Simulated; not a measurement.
## Simulated STM of Pd(110)-(1x3) missing row

What would an STM show on Pd(110)-(1x3) missing row at several biases?

Method: plane-wave DFT, PBEsol, built-in PAW, in the first sound run; inputs show where later runs differ.

Report form: the programs' logs are mostly left out.

## (1) Starting point

The cell holds 14 atoms: 14 Pd. Cell: a = 11.670 Å, b = 2.751 Å, c = 22.501 Å, α = 90.0°, β = 90.0°, γ = 90.0°. Vacuum lies along c.

## (2) Relaxing the slab

The structure is relaxed first, because levels and dipoles at a surface follow the positions of the outer atoms.

The input, input.yaml:

```yaml
crystal:
  lattice:
    - [11.67, 0.0, 0.0]
    - [0.0, 2.7506453788, 0.0]
    - [0.0, 0.0, 22.5012907576]
  atoms:
    - { symbol: Pd, position: [0.0, 0.0, 0.377756107] }
    - { symbol: Pd, position: [0.33333333, 0.0, 0.377756107] }
    - { symbol: Pd, position: [0.66666667, 0.0, 0.377756107] }
    - { symbol: Pd, position: [0.16666667, 0.5, 0.4388780535] }
    - { symbol: Pd, position: [0.5, 0.5, 0.4388780535] }
    - { symbol: Pd, position: [0.83333333, 0.5, 0.4388780535] }
    - { symbol: Pd, position: [0.0, 0.0, 0.5] }
    - { symbol: Pd, position: [0.33333333, 0.0, 0.5] }
    - { symbol: Pd, position: [0.66666667, 0.0, 0.5] }
    - { symbol: Pd, position: [0.16666667, 0.5, 0.5611219465] }
    - { symbol: Pd, position: [0.5, 0.5, 0.5611219465] }
    - { symbol: Pd, position: [0.83333333, 0.5, 0.5611219465] }
    - { symbol: Pd, position: [0.0, 0.0, 0.622243893] }
    - { symbol: Pd, position: [0.33333333, 0.0, 0.622243893] }
kpoints:
  mp_grid: { grid: [3, 10, 1] }
hamiltonian:
  xc: pbesol
scf:
  occupations: { method: fermi_dirac, width: 0.1 }
  convergence: { dr2_threshold: 1.0e-08 }
efield:
  axis: 3
  dipole_correction: true
  ramp_position: 0.97
  ramp_width: 0.06
relax:
  f_tol: 0.015
  max_steps: 90
  constraints: [{ sites: [0, 1, 2, 3, 4, 5] }]
output:
  write_potential: true
  write_density: true
  volumetric_format: npy
```

On the command line:

```
dft run input.yaml --threads 4 --pin off --max-ram 12288MiB --backend cpu --events-out ev --progress --plain --runs-dir out
```

The job ended after 3.3 min (4 threads of Arm Neoverse V1, shared host; peak memory 2.5 GiB).

Step by step:

```
step  energy less that of the first step (eV)  largest force component (eV/Å)
   1                                   0.0000                          0.7076
   2                                  -0.1305                          0.2874
   3                                  -0.1449                          0.0227
   4                                  -0.1450                          0.0139
```

The run keeps the 4 symmetry operations that it works with, so distortions that break them were not tested.

The atoms that moved most (Å):

```
atom      dx     dy      dz  length
Pd14   0.046  0.000  -0.177   0.183
Pd13  -0.046  0.000  -0.177   0.183
 Pd7   0.002  0.000  -0.061   0.061
 Pd8  -0.002  0.000  -0.061   0.061
Pd11   0.050  0.000  -0.015   0.052
Pd12  -0.050  0.000  -0.015   0.052
 Pd9   0.000  0.000   0.027   0.027
Pd10   0.000  0.000   0.026   0.026
```

Numbers from this step:

```
energy at zero smearing        : -96684.9750 eV
work function, upper face      : 4.974 eV
work function, lower face      : 4.869 eV
dipole along the normal        : -0.01861 e·Å
step between the vacuum levels : 0.1049 eV
```

The relaxation took 4 steps and lowered the energy by 0.15 eV; the largest force on the free atoms ends at 0.014 eV/Å.

The work function of the upper face is 4.97 eV.

## (3) Images and spectra

This step: plane-wave DFT, PBEsol, built-in PAW; Tersoff-Hamann images.

In the Tersoff-Hamann model the current follows the density of the states between the Fermi level and the bias, at the tip's place. That density is a faint tail, so the mesh is dense, empty bands are added and converged tightly, and narrow windows give the spectrum.

The input, input.yaml:

```yaml
crystal:
  lattice:
    - [11.67, 0.0, 0.0]
    - [0.0, 2.7506453788, 0.0]
    - [0.0, 0.0, 22.5012907576]
  atoms:
    - { symbol: Pd, position: [1.7e-09, 0.0, 0.377756107] }
    - { symbol: Pd, position: [0.3333333317, 0.0, 0.377756107] }
    - { symbol: Pd, position: [0.6666666667, 0.0, 0.377756107] }
    - { symbol: Pd, position: [0.1666666667, 0.5, 0.4388780535] }
    - { symbol: Pd, position: [0.5000000017, 0.5, 0.4388780535] }
    - { symbol: Pd, position: [0.8333333317, 0.5, 0.4388780535] }
    - { symbol: Pd, position: [0.0001292764, 0.0, 0.4972706933] }
    - { symbol: Pd, position: [0.3332040569, 0.0, 0.4972706933] }
    - { symbol: Pd, position: [0.6666666667, 0.0, 0.5011896944] }
    - { symbol: Pd, position: [0.1666666667, 0.5, 0.5622894356] }
    - { symbol: Pd, position: [0.504248834, 0.5, 0.5604573899] }
    - { symbol: Pd, position: [0.8290844993, 0.5, 0.5604573899] }
    - { symbol: Pd, position: [-0.0039132544, 0.0, 0.614373539] }
    - { symbol: Pd, position: [0.3372465878, 0.0, 0.614373539] }
kpoints:
  mp_grid: { grid: [6, 22, 1] }
hamiltonian:
  xc: pbesol
scf:
  occupations: { method: fermi_dirac, width: 0.05 }
  convergence: { dr2_threshold: 1.0e-09 }
  n_extra_bands: 28
efield:
  axis: 3
  dipole_correction: true
  ramp_position: 0.97
  ramp_width: 0.06
output:
  band_densities:
    - { e_range: [-0.2, 0] }
    - { e_range: [-0.7, 0] }
    - { e_range: [-1.5, 0] }
    - { e_range: [0, 0.2] }
    - { e_range: [0, 0.7] }
    - { e_range: [0, 1.5] }
    - { e_range: [-2.0, -1.8] }
    - { e_range: [-1.8, -1.6] }
    - { e_range: [-1.6, -1.4] }
    - { e_range: [-1.4, -1.2] }
    - { e_range: [-1.2, -1.0] }
    - { e_range: [-1.0, -0.8] }
    - { e_range: [-0.8, -0.6] }
    - { e_range: [-0.6, -0.4] }
    - { e_range: [-0.4, -0.2] }
    - { e_range: [0.2, 0.4] }
    - { e_range: [0.4, 0.6] }
    - { e_range: [0.6, 0.8] }
    - { e_range: [0.8, 1.0] }
    - { e_range: [1.0, 1.2] }
    - { e_range: [1.2, 1.4] }
    - { e_range: [1.4, 1.6] }
    - { e_range: [1.6, 1.8] }
    - { e_range: [1.8, 2.0] }
  band_residual_tolerance: 0.0001
  dos: { projected: true, e_range: [-5, 4] }
  write_potential: true
  write_density: true
  volumetric_format: npy
```

It took 5.6 min on 4 threads; peak memory 6 GiB.

This step gave:

- energy at zero smearing: -96684.8972 eV
- work function, upper face: 4.987 eV
- work function, lower face: 4.885 eV
- dipole along the normal: -0.01808 e·Å
- decay constant at -0.2 V: 1.304 Å⁻¹
- decay constant at -0.7 V: 1.280 Å⁻¹
- decay constant at -1.5 V: 1.313 Å⁻¹
- decay constant at +0.2 V: 1.327 Å⁻¹
- decay constant at +0.7 V: 1.090 Å⁻¹
- decay constant at +1.5 V: 1.076 Å⁻¹
- step between the vacuum levels: 0.1019 eV

Tip height over the top atom over a1 and a2. Constant current at the density 9.206e-08 e/Å^3, sample bias +0.2 V.

Values in Å, 12 rows by 16 columns, each cell a mean:
```
5.21 5.19 5.14 5.14 5.19 5.21 5.15 5.00 4.74 4.37 4.02 4.11 4.49 4.85 5.06 5.18
5.21 5.18 5.13 5.14 5.19 5.20 5.15 4.99 4.73 4.36 4.02 4.11 4.48 4.84 5.05 5.17
5.19 5.17 5.12 5.13 5.17 5.19 5.13 4.97 4.72 4.35 4.02 4.11 4.48 4.83 5.04 5.16
5.18 5.15 5.11 5.12 5.16 5.18 5.12 4.96 4.71 4.34 4.02 4.10 4.46 4.81 5.02 5.14
5.17 5.14 5.10 5.11 5.15 5.16 5.10 4.95 4.70 4.34 4.01 4.10 4.45 4.80 5.01 5.13
5.16 5.14 5.10 5.10 5.14 5.16 5.10 4.94 4.69 4.33 4.01 4.10 4.45 4.79 5.01 5.13
5.16 5.14 5.10 5.11 5.15 5.16 5.10 4.94 4.69 4.33 4.01 4.10 4.45 4.80 5.01 5.13
5.17 5.15 5.11 5.11 5.16 5.17 5.11 4.95 4.70 4.34 4.02 4.10 4.46 4.81 5.02 5.14
5.19 5.16 5.12 5.12 5.17 5.18 5.13 4.97 4.71 4.35 4.02 4.10 4.47 4.82 5.03 5.15
5.20 5.17 5.13 5.13 5.18 5.20 5.14 4.98 4.73 4.36 4.02 4.11 4.48 4.84 5.05 5.17
5.21 5.18 5.14 5.14 5.19 5.21 5.15 4.99 4.74 4.37 4.02 4.11 4.49 4.84 5.06 5.18
5.22 5.19 5.14 5.15 5.20 5.21 5.16 5.00 4.74 4.37 4.02 4.11 4.49 4.85 5.06 5.19
```
Columns: a1 from 0 to 0.975; rows upwards: a2 from 0 to 0.95.

Tip height over the top atom over a1 and a2. Constant current at the density 3.996e-04 e/Å^3, sample bias +1.5 V.

Ten even steps from '0' (1.71 Å) to '9' (3.29 Å):
```
999888899999875310002467899
999888899999875310002467899
999888899999865310002467899
999888899999865310002467899
999888899999865310002467899
999888899999865310002467899
999888899999865310002457899
999888899999865310002457899
999888899999865310002457899
999888899999865310002457899
999888899999865310002457899
999888899999865310002457899
999888899999865310002457899
999888899999865310002467899
999888899999865310002467899
999888899999865310002467899
999888899999865310002467899
999888899999875310002467899
999888899999875310002467899
999888899999875310002467899
```
Columns: a1 from 0 to 0.975; rows upwards: a2 from 0 to 0.95.

Tip height over the top atom over a1 and a2. Constant current at the density 1.333e-07 e/Å^3, sample bias -0.2 V.

Values in Å, 12 rows by 16 columns, each cell a mean:
```
5.22 5.14 5.02 5.04 5.15 5.22 5.18 5.02 4.75 4.37 4.09 4.16 4.49 4.86 5.09 5.21
5.21 5.13 5.02 5.03 5.15 5.22 5.18 5.02 4.74 4.37 4.09 4.16 4.49 4.86 5.09 5.21
5.21 5.13 5.02 5.03 5.14 5.21 5.18 5.01 4.74 4.37 4.09 4.16 4.48 4.85 5.08 5.20
5.20 5.12 5.01 5.02 5.14 5.20 5.17 5.00 4.73 4.36 4.09 4.16 4.48 4.84 5.07 5.19
5.20 5.11 5.00 5.01 5.13 5.20 5.16 5.00 4.73 4.36 4.09 4.15 4.47 4.84 5.07 5.19
5.19 5.11 5.00 5.01 5.13 5.20 5.16 4.99 4.72 4.36 4.09 4.15 4.47 4.84 5.06 5.18
5.19 5.11 5.00 5.01 5.13 5.20 5.16 5.00 4.72 4.36 4.09 4.15 4.47 4.84 5.07 5.19
5.20 5.12 5.01 5.02 5.13 5.20 5.16 5.00 4.73 4.36 4.09 4.16 4.48 4.84 5.07 5.19
5.21 5.12 5.01 5.02 5.14 5.21 5.17 5.01 4.74 4.37 4.09 4.16 4.48 4.85 5.08 5.20
5.21 5.13 5.02 5.03 5.15 5.22 5.18 5.01 4.74 4.37 4.09 4.16 4.49 4.86 5.08 5.20
5.22 5.14 5.02 5.03 5.15 5.22 5.18 5.02 4.75 4.37 4.09 4.16 4.49 4.86 5.09 5.21
5.22 5.14 5.03 5.04 5.16 5.22 5.19 5.02 4.75 4.37 4.09 4.16 4.49 4.86 5.09 5.21
```
Columns: a1 from 0 to 0.975; rows upwards: a2 from 0 to 0.95.

Tip height over the top atom over a1 and a2. Constant current at the density 8.890e-07 e/Å^3, sample bias -1.5 V.

Values in Å, 12 rows by 16 columns, each cell a mean:
```
5.18 5.14 5.09 5.09 5.15 5.18 5.13 5.00 4.79 4.51 4.29 4.35 4.60 4.87 5.05 5.16
5.18 5.14 5.09 5.09 5.15 5.17 5.13 5.00 4.79 4.51 4.29 4.35 4.59 4.87 5.05 5.15
5.17 5.14 5.08 5.09 5.15 5.17 5.13 4.99 4.78 4.51 4.29 4.35 4.59 4.87 5.05 5.15
5.17 5.13 5.08 5.09 5.14 5.17 5.13 4.99 4.78 4.51 4.30 4.35 4.59 4.87 5.05 5.15
5.17 5.13 5.08 5.09 5.14 5.17 5.13 4.99 4.78 4.50 4.30 4.35 4.59 4.87 5.05 5.15
5.17 5.13 5.08 5.08 5.14 5.17 5.13 4.99 4.78 4.50 4.30 4.35 4.59 4.87 5.05 5.15
5.17 5.13 5.08 5.09 5.14 5.17 5.13 4.99 4.78 4.50 4.30 4.35 4.59 4.87 5.05 5.15
5.17 5.13 5.08 5.09 5.14 5.17 5.13 4.99 4.78 4.51 4.30 4.35 4.59 4.87 5.05 5.15
5.17 5.14 5.08 5.09 5.14 5.17 5.13 4.99 4.78 4.51 4.29 4.35 4.59 4.87 5.05 5.15
5.17 5.14 5.09 5.09 5.15 5.17 5.13 5.00 4.78 4.51 4.29 4.35 4.59 4.87 5.05 5.15
5.18 5.14 5.09 5.09 5.15 5.18 5.13 5.00 4.79 4.51 4.29 4.35 4.60 4.87 5.05 5.16
5.18 5.14 5.09 5.09 5.15 5.18 5.13 5.00 4.79 4.51 4.29 4.35 4.60 4.87 5.05 5.16
```
Columns: a1 from 0 to 0.975; rows upwards: a2 from 0 to 0.95.

Density over a1 and a2. Constant height 5 Å over the top atom, sample bias +0.7 V.

Values in units of 1e-6 e/Å³, 12 rows by 16 columns, each cell a mean:
```
3.2 3.3 3.3 3.3 3.3 3.2 2.6 1.7 0.9 0.5 0.3 0.3 0.6 1.2 2.0 2.8
3.2 3.3 3.3 3.3 3.3 3.2 2.6 1.7 0.9 0.5 0.3 0.3 0.6 1.2 2.0 2.8
3.2 3.3 3.3 3.3 3.3 3.2 2.5 1.7 0.9 0.5 0.3 0.3 0.6 1.2 2.0 2.8
3.2 3.3 3.3 3.3 3.3 3.2 2.5 1.7 0.9 0.5 0.3 0.3 0.6 1.2 2.0 2.8
3.2 3.3 3.3 3.3 3.3 3.1 2.5 1.7 0.9 0.5 0.3 0.3 0.6 1.2 2.0 2.8
3.2 3.3 3.3 3.3 3.3 3.1 2.5 1.7 0.9 0.5 0.3 0.3 0.6 1.2 2.0 2.8
3.2 3.3 3.3 3.3 3.3 3.1 2.5 1.7 0.9 0.5 0.3 0.3 0.6 1.2 2.0 2.8
3.2 3.3 3.3 3.3 3.3 3.1 2.5 1.7 0.9 0.5 0.3 0.3 0.6 1.2 2.0 2.8
3.2 3.3 3.3 3.3 3.3 3.2 2.5 1.7 0.9 0.5 0.3 0.3 0.6 1.2 2.0 2.8
3.2 3.3 3.3 3.3 3.3 3.2 2.5 1.7 0.9 0.5 0.3 0.3 0.6 1.2 2.0 2.8
3.2 3.3 3.3 3.3 3.3 3.2 2.6 1.7 0.9 0.5 0.3 0.3 0.6 1.2 2.0 2.8
3.2 3.3 3.3 3.3 3.3 3.2 2.6 1.7 0.9 0.5 0.3 0.3 0.6 1.2 2.0 2.8
```
Columns: a1 from 0 to 0.975; rows upwards: a2 from 0 to 0.95.

Local density of states 4 A over the top atom against energy, zero at the Fermi level; values in e/(Å³ eV):

```
energy (eV)  mean over the cell  over Pd (atom 13)
      -1.90              1.7e-6             2.4e-6
      -1.70              2.9e-6             5.1e-6
      -1.50              5.0e-6             8.9e-6
      -1.30              4.6e-6             8.3e-6
      -1.10              5.0e-6             7.5e-6
      -0.90              7.4e-6             1.3e-5
      -0.70              1.5e-5             2.6e-5
      -0.50              1.1e-5             1.8e-5
      -0.30              7.4e-6             1.4e-5
      -0.10              9.1e-6             2.0e-5
       0.10              6.5e-6             1.4e-5
       0.30              4.6e-6             7.8e-6
       0.50              5.9e-5             1.0e-4
       0.70              3.2e-5             5.4e-5
       0.90              4.9e-5             8.1e-5
       1.10              3.6e-5             5.9e-5
       1.30              3.3e-5             5.3e-5
       1.50              4.8e-5             7.4e-5
       1.70              1.9e-5             2.7e-5
       1.90              2.9e-5             4.3e-5
```

States from -1.5 to 0 eV. Planar mean of the window's density against height over the top atom:

```
height over the top atom (Å)  planar mean of the window's density (e/Å³)
                        1.50                                     0.00906
                        1.75                                     0.00467
                        2.00                                     0.00238
                        2.25                                     0.00122
                        2.50                                      6.3e-4
                        2.75                                      3.3e-4
                        3.00                                      1.7e-4
                        3.25                                      8.8e-5
                        3.50                                      4.6e-5
                        3.75                                      2.4e-5
                        4.00                                      1.2e-5
                        4.25                                      6.4e-6
                        4.50                                      3.3e-6
                        4.75                                      1.7e-6
                        5.00                                      8.9e-7
                        5.25                                      4.6e-7
                        5.50                                      2.4e-7
                        5.75                                      1.3e-7
                        6.00                                      6.5e-8
                        6.25                                      3.4e-8
                        6.50                                      1.8e-8
                        6.75                                      9.3e-9
                        7.00                                      4.8e-9
```

Projected DOS per atom over height of the atomic layer and energy from the Fermi level. Layers: Pd3 Pd3 Pd3 Pd3 Pd2 from below.

Ten even steps from '0' (0.01 states/eV) to '9' (2.97 states/eV), each cell a mean:
```
00000
00000
00000
00000
00000
00000
00000
00000
00000
56655
98688
86487
95567
94548
74567
88788
56555
68567
25444
26654
15942
14631
```
Columns: height of the atomic layer (Å) from 8.5 to 13.8 (not evenly spaced); rows upwards: energy from the Fermi level (eV) from -4.97 to 3.92.

Band density in the ca plane at fractional y = 0.000, with atoms of Pd within 0.2 Å of it.

Ten steps, logarithmic in the rise over the least value, from '0' (0.00 Å⁻³) to '9' (0.37 Å⁻³), each cell a mean:
```
00000000000135788851478986316888753100000000
00000000000012466420135763102466431000000000
00000000000001222100001211000122110000000000
00000000000000000001100000111000000000000000
00000000000000110001000000111100000000000000
00000000000012333100012331101100000000000000
00000000000134677631146775310000000000000000
00000000000246899962268998520000000000000000
00000000000236788852258987420000000000000000
00000000000123455420025653210000000000000000
00000000000011221000001211001100000000000000
00000000000000000001100000111100000000000000
00000000000000110001000000110011100000000000
00000000000011343200013431000244211000000000
00000000000123577531256874113677542100000000
00000000000136899862489998426999853100000000
00000000000136789741378997315888752100000000
00000000000123466410136753101455321000000000
00000000000001222100001210000011100000000000
00000000000000000000000000011000000000000000
00000000000000111000000000010000000000000000
00000000000012233200013431000133210000000000
00000000000124578530247875203576532100000000
00000000000146899851489998426998853100000000
```
Columns run along c (16.0 Å, from fractional 0.13 to 0.84 of the cell), rows up along a (11.7 Å). Atoms in or near the plane, at fractional coordinates: Pd at (0.38, 0.00), Pd at (0.38, 0.33), Pd at (0.38, 0.67), Pd at (0.50, 0.00), Pd at (0.50, 0.33), Pd at (0.50, 0.67), Pd at (0.61, 0.00), Pd at (0.61, 0.34).

Band density in the ca plane at fractional y = 0.000, with atoms of Pd within 0.2 Å of it.

Values in units of 1e-1 Å⁻³, 13 rows by 16 columns, each cell a mean:
```
0.0 0.0 0.0 0.0 0.4 5.2 3.1 0.6 4.3 0.7 3.0 5.6 0.5 0.0 0.0 0.0
0.0 0.0 0.0 0.0 0.1 0.3 0.1 0.1 0.2 0.1 0.1 0.4 0.1 0.0 0.0 0.0
0.0 0.0 0.0 0.0 0.1 0.2 0.1 0.1 0.1 0.1 0.1 0.1 0.0 0.0 0.0 0.0
0.0 0.0 0.0 0.0 0.5 5.0 3.0 0.3 3.3 0.9 0.1 0.0 0.0 0.0 0.0 0.0
0.0 0.0 0.0 0.0 0.9 9.6 6.5 0.8 6.6 2.3 0.1 0.0 0.0 0.0 0.0 0.0
0.0 0.0 0.0 0.0 0.2 1.0 0.4 0.1 0.6 0.2 0.1 0.0 0.0 0.0 0.0 0.0
0.0 0.0 0.0 0.0 0.0 0.1 0.1 0.1 0.0 0.1 0.1 0.1 0.0 0.0 0.0 0.0
0.0 0.0 0.0 0.0 0.2 1.8 1.0 0.2 1.5 0.2 1.0 2.2 0.3 0.0 0.0 0.0
0.0 0.0 0.0 0.0 0.6 8.3 5.2 1.1 7.2 1.5 5.0 8.2 0.6 0.0 0.0 0.0
0.0 0.0 0.0 0.0 0.3 2.6 1.4 0.2 2.1 0.3 1.1 2.1 0.3 0.0 0.0 0.0
0.0 0.0 0.0 0.0 0.0 0.1 0.1 0.1 0.1 0.1 0.1 0.1 0.0 0.0 0.0 0.0
0.0 0.0 0.0 0.0 0.1 0.6 0.2 0.1 0.4 0.1 0.2 0.4 0.1 0.0 0.0 0.0
0.0 0.0 0.0 0.0 0.5 6.8 4.2 0.8 6.0 1.2 3.8 6.3 0.5 0.0 0.0 0.0
```
Columns run along c (16.0 Å, from fractional 0.13 to 0.84 of the cell), rows up along a (11.7 Å). Atoms in or near the plane, at fractional coordinates: Pd at (0.38, 0.00), Pd at (0.38, 0.33), Pd at (0.38, 0.67), Pd at (0.50, 0.00), Pd at (0.50, 0.33), Pd at (0.50, 0.67), Pd at (0.61, 0.00), Pd at (0.61, 0.34).

Band density in the ca plane at fractional y = 0.000, with atoms of Pd within 0.2 Å of it.

Values in Å⁻³, 13 rows by 16 columns, each cell a mean:
```
0.0 0.0 0.0 0.0 0.1 1.0 0.6 0.1 0.9 0.1 0.6 1.0 0.1 0.0 0.0 0.0
0.0 0.0 0.0 0.0 0.0 0.1 0.0 0.0 0.0 0.0 0.0 0.1 0.0 0.0 0.0 0.0
0.0 0.0 0.0 0.0 0.0 0.0 0.0 0.0 0.0 0.0 0.0 0.0 0.0 0.0 0.0 0.0
0.0 0.0 0.0 0.0 0.1 0.9 0.5 0.1 0.6 0.2 0.0 0.0 0.0 0.0 0.0 0.0
0.0 0.0 0.0 0.0 0.1 1.6 1.0 0.1 1.2 0.3 0.0 0.0 0.0 0.0 0.0 0.0
0.0 0.0 0.0 0.0 0.0 0.2 0.1 0.0 0.1 0.0 0.0 0.0 0.0 0.0 0.0 0.0
0.0 0.0 0.0 0.0 0.0 0.0 0.0 0.0 0.0 0.0 0.0 0.0 0.0 0.0 0.0 0.0
0.0 0.0 0.0 0.0 0.0 0.4 0.2 0.0 0.3 0.1 0.2 0.4 0.0 0.0 0.0 0.0
0.0 0.0 0.0 0.0 0.1 1.7 1.0 0.2 1.3 0.2 0.9 1.6 0.1 0.0 0.0 0.0
0.0 0.0 0.0 0.0 0.0 0.5 0.3 0.1 0.5 0.1 0.2 0.4 0.0 0.0 0.0 0.0
0.0 0.0 0.0 0.0 0.0 0.0 0.0 0.0 0.0 0.0 0.0 0.0 0.0 0.0 0.0 0.0
0.0 0.0 0.0 0.0 0.0 0.1 0.1 0.0 0.1 0.0 0.0 0.1 0.0 0.0 0.0 0.0
0.0 0.0 0.0 0.0 0.1 1.4 0.8 0.1 1.1 0.2 0.7 1.2 0.1 0.0 0.0 0.0
```
Columns run along c (16.0 Å, from fractional 0.13 to 0.84 of the cell), rows up along a (11.7 Å). Atoms in or near the plane, at fractional coordinates: Pd at (0.38, 0.00), Pd at (0.38, 0.33), Pd at (0.38, 0.67), Pd at (0.50, 0.00), Pd at (0.50, 0.33), Pd at (0.50, 0.67), Pd at (0.61, 0.00), Pd at (0.61, 0.34).

By hand: a state at energy E under a flat barrier decays with κ = 0.512 √(barrier in eV) Å⁻¹. For the window at +0.2 V the mean barrier is 4.99 − (+0.10) = 4.89 eV, so κ = 1.13 Å⁻¹ for states at the zone centre; the fit gives 1.33 Å⁻¹. It is larger, as for states with momentum along the surface, which decay faster.

Over the biases and setpoints the corrugation runs from 0.87 to 1.7 Å.

(Part 1 of 2 ends here.)

[Logs are printed without paths, hosts, clocks, repeated set-up lines and the standing remarks that a program may print on its own settings, such as how far it seeks lower states.]

[Hosts, paths, dates, database ids (printed as entryN), source tags and the programs' standing remarks are cut or masked in the printed files.]
